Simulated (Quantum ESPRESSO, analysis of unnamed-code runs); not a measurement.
Computed results, one entry a study.

### Vibrations at C_P in AlP (F-43m) from displaced atoms (Quantum ESPRESSO)

The cell holds 64 atoms: 32 Al, 31 P and 1 C. Cell: a = 10.861 Å, b = 10.861 Å, c = 10.861 Å, α = 90.0°, β = 90.0°, γ = 90.0°. It derives from AlP. Nearest the centre at fractional (0.375, 0.375, 0.375): C8 at 0.01 Å, Al34 at 1.99 Å, Al57 at 1.99 Å, Al12 at 1.99 Å, Al19 at 2.00 Å, P46 at 3.76 Å, P37 at 3.76 Å, P38 at 3.76 Å. The cell carries charge −1.

```
method               : Quantum ESPRESSO plane-wave DFT, LDA-PW92, JTH 2.0 LDA potentials; relaxation of all atoms of a defect supercell at fixed charge in a uniform background (and 2 further levels or steps)
program              : Quantum ESPRESSO 7.5 and analysis of the unnamed code runs 0.2.0
settings of one run  : cutoff 489.805 eV, 136 bands, potential files P: P.LDA_PW-JTH.UPF, C: C.LDA_PW-JTH.UPF, Al: Al.LDA_PW-JTH.UPF, valence P: 5.0, C: 4.0, Al: 3.0 e, potential kinds P: paw, C: paw, Al: paw
cost                 : 31 runs, 13 min in all on 4 MPI ranks of Arm Neoverse V1, shared host (the runs of this entry)
notes                : The cell carries charge −1 in a uniform background. The program’s warnings: negative rho. Limits: harmonic modes at zero temperature, one cell at the zone centre, and LDA-PW92’s own bond lengths, which move frequencies by a few per cent; hydrogen in a bridge or a short hydrogen bond is strongly anharmonic, and modes on the outer displaced atoms depend on the cut.
atoms displaced      : 5
highest modes        : 640 (3 modes), 421, 327 (3 modes), 323 (2 modes) cm⁻¹
highest mode lies on : C8, share 0.82
```

The highest mode lies at 640 cm⁻¹, with a share of 0.82 on C8. In the relaxed cell the nearest neighbours of C8 are Al57 at 1.99 Å, Al19 at 1.99 Å and Al12 at 1.99 Å.

[Logs are printed without paths, hosts, clocks, repeated set-up lines and the standing remarks that a program may print on its own settings, such as how far it seeks lower states.]

[Hosts, paths, dates, database ids (printed as entryN), source tags and the programs' standing remarks are cut or masked in the printed files.]
